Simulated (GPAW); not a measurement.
# Screening of a field by a 7-layer slab of Be(0001)

Wanted: the out-of-plane polarisability of a 7-layer slab of Be(0001).

Main program and level: GPAW 26.7.0; GPAW, PAW setups; slab in vacuum, relaxation, in the first sound run; inputs show where later runs differ.

Report form: the programs' logs are mostly left out.

## 1. Set-up

The cell holds 7 atoms: 7 Be. Its edges and angles: a = 2.290 Å, b = 2.290 Å, c = 24.765 Å, α = 90.0°, β = 90.0°, γ = 60.0°. Vacuum lies along c.

## 2. Relaxing the atoms

Forces are removed first; all later runs use this geometry. The lowest 3 atoms are held at bulk positions and keep their forces.

File run.py:

```python
import json
import numpy as np
from ase import Atoms
from ase.constraints import FixAtoms
from ase.optimize import BFGS
from gpaw import GPAW, PW

slab = Atoms(
    ['Be', 'Be', 'Be', 'Be', 'Be', 'Be', 'Be'],
    positions=[
        [0.00000, 0.00000, 7.00000],
        [2.29000, 1.32213, 8.79421],
        [0.00000, 0.00000, 10.58843],
        [2.29000, 1.32213, 12.38265],
        [0.00000, 0.00000, 14.17686],
        [2.29000, 1.32213, 15.97107],
        [0.00000, 0.00000, 17.76529]],
    cell=[[2.29, 0.0, 0.0], [1.145, 1.9832, 0.0], [0.0, 0.0, 24.76529]],
    pbc=[True, True, False])

slab.calc = GPAW(mode=PW(400), xc='PBE', kpts={'size': (16, 16, 1), 'gamma': True},
                 occupations={'name': 'fermi-dirac', 'width': 0.1}, nbands='300%',
                 convergence={'density': 1e-05}, maxiter=200,
                 poissonsolver={'dipolelayer': 'xy'},
                 symmetry={'tolerance': 1e-3, 'extra_ids': [1, 1, 1, 0, 0, 0, 0]}, txt='slab.txt')
result = {}
slab.set_constraint(FixAtoms([0, 1, 2]))
path = []
opt = BFGS(slab, maxstep=0.2)
opt.attach(lambda: path.append((slab.get_potential_energy(), slab.positions.tolist(), slab.get_forces().tolist())))
result['relaxed'] = bool(opt.run(fmax=0.03, steps=40))
result['path'] = path
energy = slab.get_potential_energy()
fermi = slab.calc.get_fermi_level()
v = slab.calc.get_electrostatic_potential().mean((0, 1)) - fermi
n = slab.calc.get_pseudo_density().mean((0, 1))
L = slab.cell[2, 2]
z = np.arange(len(v)) * L / len(v)
low, high = slab.positions[:, 2].min(), slab.positions[:, 2].max()
below, above = np.interp([low - 4.8, high + 4.8], z, v)
slopes = [np.interp(x, z, np.gradient(v, z)) for x in (low - 4.8, high + 4.8)]
eps = np.array([[slab.calc.get_eigenvalues(k, s) for k in range(len(slab.calc.get_ibz_k_points()))]
                for s in range(slab.calc.get_number_of_spins())]) - fermi
top, bottom = eps[eps < 0].max(), eps[eps > 0].min()
dipole = slab.get_dipole_moment()[2]
print(f'energy {energy:.4f} eV, Fermi level {fermi:.4f} eV, dipole {dipole:.5f} e A')
print(f'potential 4.8 A off the faces, from the Fermi level: lower {below:.4f} eV, upper {above:.4f} eV')
print(f'slope of the potential there: lower {slopes[0]:.5f}, upper {slopes[1]:.5f} eV/A')
print(f'nearest levels on the mesh: {top:.4f} and {bottom:.4f} eV')
print('magnetic moment', round(slab.get_magnetic_moment(), 3))
result.update(energy=energy, fermi=fermi, dipole=dipole, below=below, above=above, slopes=slopes, edges=[top, bottom],
              z=z.tolist(), v=v.tolist(), n=n.tolist(), positions=slab.positions.tolist(),
              forces=slab.get_forces(apply_constraint=False).tolist(), moments=slab.get_magnetic_moments().tolist())
json.dump(result, open('result.json', 'w'))
```

Launch:

```sh
OMP_NUM_THREADS=1 OPENBLAS_NUM_THREADS=1 python run.py
```

Wall time 2.3 min (1 thread of Intel Xeon Platinum 8375C at 2.90GHz (Ice Lake), shared host); peak memory 0.18 GiB.

Relaxation path:

```
step  energy less that of the first step (eV)  largest force (eV/Å)
   1                                   0.0000                0.1486
   2                                  -0.0004                0.1356
   3                                  -0.0022                0.0461
   4                                  -0.0022                0.0519
   5                                  -0.0025                0.0510
   6                                  -0.0026                0.0334
   7                                  -0.0026                0.0315
   8                                  -0.0027                0.0322
   9                                  -0.0027                0.0258
```

The atoms that moved most (Å):

```
atom     dx     dy      dz  length
 Be7  0.000  0.000   0.035   0.035
 Be5  0.000  0.000  -0.013   0.013
 Be4  0.000  0.000  -0.006   0.006
```

The relaxed structure:

```xyz
7
Lattice="2.2900 0.0000 0.0000 1.1450 1.9832 0.0000 0.0000 0.0000 24.7653" Properties=species:S:1:pos:R:3
Be    0.0000    0.0000    7.0000
Be    2.2900    1.3221    8.7942
Be    0.0000    0.0000   10.5884
Be    2.2900    1.3221   12.3763
Be    0.0000    0.0000   14.1643
Be    2.2900    1.3221   15.9670
Be    0.0000    0.0000   17.8003
```

This step gave:

| Quantity | Value |
| --- | --- |
| dipole along the normal | 4.97e-4 e·Å |
| levels nearest the Fermi level on the mesh | -0.01391, 0.005879 eV from the Fermi level |
| upper work function | 5.255 eV |
| lower work function | 5.265 eV |

The electrostatic potential energy of an electron (without an applied field's), less the Fermi level, planar mean oscillates, so the rows of the table below give means over windows of 1.86 Å about each position, cut where the curve ends. Its maxima inside the range that stand out by 2 % of the span (Å: eV): 7.8: -1.27, 9.7: -1.48, 11.5: -1.66, 13.3: -1.68, 15.1: -1.42, 16.9: -0.976. Its minima: 7.0: -13.5, 8.8: -13.9, 10.6: -14.1, 12.4: -14.2, 14.1: -14.1, 16.0: -13.9, 17.7: -13.3.

Table of electrostatic potential energy of an electron (without an applied field's), less the Fermi level, planar mean by z; means over each step:

z (Å), electrostatic potential energy of an electron (without an applied field's), less the Fermi level, planar mean (eV) and a bar from the least value:
```
     0.93        5.3 ##############################
     2.79        5.3 ##############################
     4.65        5.1 #############################
     6.51       -4.3 ######
     8.37       -6.6 #
    10.23       -6.8 
    12.09       -6.9 
    13.95       -6.8 
    15.81       -6.6 #
    17.67       -6.0 ##
    19.53        4.2 ###########################
    21.39        5.2 ##############################
    23.25        5.3 ##############################
```

The pseudo valence density, planar mean oscillates, so the rows of the table below give means over windows of 1 Å about each position, cut where the curve ends. Its maxima inside the range that stand out by 2 % of the span (Å: e/Å³): 6.8: 0.227, 7.4: 0.257, 8.5: 0.255, 9.3: 0.255, 10.1: 0.256, 12.0: 0.257, 12.8: 0.257, 14.7: 0.254, 15.5: 0.254, 16.3: 0.251, 17.3: 0.250. Its minima: 7.0: 0.221, 7.8: 0.245, 8.9: 0.222, 9.7: 0.249, 10.5: 0.218, 12.4: 0.214, 14.2: 0.219, 15.1: 0.247, 15.9: 0.220, 16.9: 0.236.

Pseudo valence density, planar mean against z; means over each step:

z (Å), pseudo valence density, planar mean (e/Å³) and a bar:
```
        2      0.000 
        3      0.000 
        4      0.001 
        5      0.012 #
        6      0.100 ############
        7      0.230 ############################
        8      0.250 ##############################
        9      0.241 #############################
       10      0.248 ##############################
       11      0.244 #############################
       12      0.244 #############################
       13      0.250 ##############################
       14      0.240 #############################
       15      0.250 ##############################
       16      0.239 #############################
       17      0.242 #############################
       18      0.213 ##########################
       19      0.071 ########
       20      0.007 #
       21      0.000 
       22      0.000 
       23      0.000
```

The relaxation lowered the energy of the cell by 0.00270 eV (energies extrapolated to zero smearing; the optimiser's log prints free energies). The largest force left on a free atom is 0.026 eV/Å.

## 3. Plane waves, PBE

The work function is the vacuum plateau of the electrostatic potential less the Fermi level; a dipole layer lets the two faces have plateaus of their own.

This step: GPAW, PAW setups; slab in vacuum (GPAW 26.7.0).

run.py: that of step 2 with these lines changed.

```diff
@@ -3,4 +3,2 @@
 from ase import Atoms
-from ase.constraints import FixAtoms
-from ase.optimize import BFGS
 from gpaw import GPAW, PW
@@ -13,6 +11,6 @@
         [0.00000, 0.00000, 10.58843],
-        [2.29000, 1.32213, 12.38265],
-        [0.00000, 0.00000, 14.17686],
-        [2.29000, 1.32213, 15.97107],
-        [0.00000, 0.00000, 17.76529]],
+        [2.29000, 1.32213, 12.37628],
+        [0.00000, -0.00000, 14.16434],
+        [2.29000, 1.32213, 15.96702],
+        [-0.00000, -0.00000, 17.80027]],
     cell=[[2.29, 0.0, 0.0], [1.145, 1.9832, 0.0], [0.0, 0.0, 24.76529]],
@@ -24,10 +22,4 @@
                  poissonsolver={'dipolelayer': 'xy'},
-                 symmetry={'tolerance': 1e-3, 'extra_ids': [1, 1, 1, 0, 0, 0, 0]}, txt='slab.txt')
+                 symmetry={'tolerance': 1e-3}, txt='slab.txt')
 result = {}
-slab.set_constraint(FixAtoms([0, 1, 2]))
-path = []
-opt = BFGS(slab, maxstep=0.2)
-opt.attach(lambda: path.append((slab.get_potential_energy(), slab.positions.tolist(), slab.get_forces().tolist())))
-result['relaxed'] = bool(opt.run(fmax=0.03, steps=40))
-result['path'] = path
 energy = slab.get_potential_energy()
```

The job ended after 25 s (1 thread; peak memory 0.18 GiB).

This step gave:

```
dipole along the normal                    : 4.66e-4 e·Å
levels nearest the Fermi level on the mesh : -0.01391, 0.005885 eV from the Fermi level
```

The electrostatic potential energy of an electron (without an applied field's), less the Fermi level, planar mean oscillates, so the rows of the table below give means over windows of 1.86 Å about each position, cut where the curve ends. Its maxima inside the range that stand out by 2 % of the span (Å: eV): 7.8: -1.27, 9.7: -1.48, 11.5: -1.66, 13.3: -1.68, 15.1: -1.42, 16.9: -0.976. Its minima: 7.0: -13.5, 8.8: -13.9, 10.6: -14.1, 12.4: -14.2, 14.1: -14.1, 16.0: -13.9, 17.7: -13.3.

Table of electrostatic potential energy of an electron (without an applied field's), less the Fermi level, planar mean by z; means over each step:

```
z (Å)  electrostatic potential energy of an electron (without an applied field's), less the Fermi level, planar mean (eV)
 0.93                                                                                                                5.26
 2.79                                                                                                                5.26
 4.65                                                                                                                5.06
 6.51                                                                                                               -4.35
 8.37                                                                                                               -6.61
10.23                                                                                                               -6.84
12.09                                                                                                               -6.91
13.95                                                                                                               -6.83
15.81                                                                                                               -6.56
17.67                                                                                                               -6.00
19.53                                                                                                                4.22
21.39                                                                                                                5.25
23.25                                                                                                                5.26
```

The pseudo valence density, planar mean oscillates, so the rows of the table below give means over windows of 1 Å about each position, cut where the curve ends. Its maxima inside the range that stand out by 2 % of the span (Å: e/Å³): 6.8: 0.227, 7.4: 0.257, 8.5: 0.255, 9.3: 0.255, 10.1: 0.256, 12.0: 0.257, 12.8: 0.257, 14.7: 0.254, 15.5: 0.254, 16.3: 0.251, 17.3: 0.250. Its minima: 7.0: 0.221, 7.8: 0.245, 8.9: 0.222, 9.7: 0.249, 10.5: 0.218, 12.4: 0.214, 14.2: 0.219, 15.1: 0.247, 15.9: 0.220, 16.9: 0.236.

Pseudo valence density, planar mean against z; means over each step:

```
z (Å)  pseudo valence density, planar mean (e/Å³)
    2                                      2.9e-6
    3                                      5.1e-5
    4                                      8.4e-4
    5                                      0.0119
    6                                      0.0999
    7                                       0.230
    8                                       0.250
    9                                       0.241
   10                                       0.248
   11                                       0.244
   12                                       0.244
   13                                       0.250
   14                                       0.240
   15                                       0.250
   16                                       0.239
   17                                       0.242
   18                                       0.213
   19                                      0.0706
   20                                     0.00713
   21                                      4.8e-4
   22                                      2.9e-5
   23                                      1.6e-6
```

Force by atom:

```
atom  x (eV/Å)  y (eV/Å)  z (eV/Å)   size
 Be1     0.000     0.000    -0.149  0.149
 Be2     0.000     0.000     0.104  0.104
 Be3     0.000     0.000     0.001  0.001
 Be4     0.000     0.000     0.004  0.004
 Be5     0.000     0.000     0.026  0.026
 Be6     0.000     0.000    -0.004  0.004
 Be7     0.000     0.000     0.018  0.018
```

The potential is flat to 3.6e-4 eV/Å where it is read, so the vacuum is wide enough.

## 4. Field on

A uniform field along the normal polarises the slab; the atoms stay fixed, so this is the electronic response alone.

run.py: that of step 3 with these lines changed.

```diff
@@ -4,2 +4,3 @@
 from gpaw import GPAW, PW
+from gpaw.external import ConstantElectricField
 
@@ -22,2 +23,3 @@
                  poissonsolver={'dipolelayer': 'xy'},
+                 external=ConstantElectricField(-0.2, [0, 0, 1]),
                  symmetry={'tolerance': 1e-3}, txt='slab.txt')
```

It took 74 s on 1 thread; peak memory 0.31 GiB.

Numbers from this step:

```
dipole along the normal                                         : -0.06841 e·Å
levels nearest the Fermi level on the mesh                      : -0.01408, 0.004477 eV from the Fermi level
potential below the slab, the applied field's own ramp left out : 3.903 eV from the Fermi level
potential above the slab, the applied field's own ramp left out : 6.630 eV from the Fermi level
```

The electrostatic potential energy of an electron (without an applied field's), less the Fermi level, planar mean oscillates, so the rows of the table below give means over windows of 1.81 Å about each position, cut where the curve ends. Its maxima inside the range that stand out by 2 % of the span (Å: eV): 7.9: -2.17, 9.7: -2.02, 11.5: -1.85, 13.3: -1.49, 15.1: -0.887, 16.9: -0.0672, 23.4: 6.63. Its minima: 7.0: -14.5, 8.8: -14.6, 10.6: -14.4, 12.4: -14.2, 14.1: -13.8, 16.0: -13.1, 17.7: -12.2.

Electrostatic potential energy of an electron (without an applied field's), less the Fermi level, planar mean against z; means over each step:

```
z (Å)  electrostatic potential energy of an electron (without an applied field's), less the Fermi level, planar mean (eV)
 0.91                                                                                                                4.04
 2.71                                                                                                                3.90
 4.52                                                                                                                3.77
 6.33                                                                                                               -4.42
 8.14                                                                                                               -7.48
 9.95                                                                                                               -7.41
11.76                                                                                                               -7.20
13.57                                                                                                               -6.80
15.38                                                                                                               -6.20
17.20                                                                                                               -5.30
19.00                                                                                                                3.05
20.81                                                                                                                6.59
22.62                                                                                                                6.63
24.43                                                                                                                6.51
```

Force by atom:

```
atom  x (eV/Å)  y (eV/Å)  z (eV/Å)   size
 Be1     0.000     0.000    -0.150  0.150
 Be2     0.000     0.000     0.104  0.104
 Be3     0.000     0.000     0.002  0.002
 Be4     0.000     0.000     0.005  0.005
 Be5     0.000     0.000     0.026  0.026
 Be6     0.000     0.000    -0.003  0.003
 Be7     0.000     0.000     0.017  0.017
```

The dipole is now -0.0684 e Å, against 4.7e-4 in the run without a field.

## 5. Field on

run.py: that of step 4 with these lines changed.

```diff
@@ -23,3 +23,3 @@
                  poissonsolver={'dipolelayer': 'xy'},
-                 external=ConstantElectricField(-0.2, [0, 0, 1]),
+                 external=ConstantElectricField(-0.1, [0, 0, 1]),
                  symmetry={'tolerance': 1e-3}, txt='slab.txt')
```

The job ended after 61 s (1 thread; peak memory 0.31 GiB).

Numbers from this step:

```
dipole along the normal                                         : -0.03408 e·Å
levels nearest the Fermi level on the mesh                      : -0.01398, 0.005245 eV from the Fermi level
potential below the slab, the applied field's own ramp left out : 4.583 eV from the Fermi level
potential above the slab, the applied field's own ramp left out : 5.942 eV from the Fermi level
```

The electrostatic potential energy of an electron (without an applied field's), less the Fermi level, planar mean oscillates, so the rows of the table below give means over windows of 1.75 Å about each position, cut where the curve ends. Its maxima inside the range that stand out by 2 % of the span (Å: eV): 7.9: -1.72, 9.7: -1.75, 11.5: -1.76, 13.3: -1.59, 15.1: -1.16, 16.9: -0.521, 23.4: 5.94. Its minima: 7.0: -14.0, 8.8: -14.2, 10.6: -14.2, 12.4: -14.2, 14.1: -13.9, 16.0: -13.5, 17.7: -12.8.

Electrostatic potential energy of an electron (without an applied field's), less the Fermi level, planar mean against z; means over each step:

z (Å), electrostatic potential energy of an electron (without an applied field's), less the Fermi level, planar mean (eV) and a bar from the least value:
```
     0.88        4.7 ###########################
     2.62        4.6 ###########################
     4.38        4.5 ###########################
     6.12       -1.8 ############
     7.88       -6.8 
     9.62       -7.0 
    11.38       -7.0 
    13.12       -6.8 
    14.88       -6.5 #
    16.62       -5.8 ###
    18.38       -3.4 ########
    20.12        5.7 ##############################
    21.88        5.9 ##############################
    23.62        5.9 ##############################
```

Force by atom:

```
atom  x (eV/Å)  y (eV/Å)  z (eV/Å)   size
 Be1     0.000     0.000    -0.149  0.149
 Be2     0.000     0.000     0.104  0.104
 Be3     0.000     0.000     0.001  0.001
 Be4     0.000     0.000     0.004  0.004
 Be5     0.000     0.000     0.026  0.026
 Be6     0.000     0.000    -0.003  0.003
 Be7     0.000     0.000     0.017  0.017
```

The dipole is now -0.0341 e Å, against 4.7e-4 in the run without a field.

## 6. Field on

run.py: that of step 5 with these lines changed.

```diff
@@ -23,3 +23,3 @@
                  poissonsolver={'dipolelayer': 'xy'},
-                 external=ConstantElectricField(-0.1, [0, 0, 1]),
+                 external=ConstantElectricField(-0.05, [0, 0, 1]),
                  symmetry={'tolerance': 1e-3}, txt='slab.txt')
```

Run time: 68 s. Hardware: 1 thread; peak memory 0.31 GiB.

## 7. Field on

run.py: that of step 6 with these lines changed.

```diff
@@ -23,3 +23,3 @@
                  poissonsolver={'dipolelayer': 'xy'},
-                 external=ConstantElectricField(-0.05, [0, 0, 1]),
+                 external=ConstantElectricField(0.05, [0, 0, 1]),
                  symmetry={'tolerance': 1e-3}, txt='slab.txt')
```

Run time: 70 s. Hardware: 1 thread; peak memory 0.32 GiB.

(Continued in part 2 of 2.)

[Logs are printed without paths, hosts, clocks, repeated set-up lines and the standing remarks that a program may print on its own settings, such as how far it seeks lower states.]

[Hosts, paths, dates, database ids (printed as entryN), source tags and the programs' standing remarks are cut or masked in the printed files.]
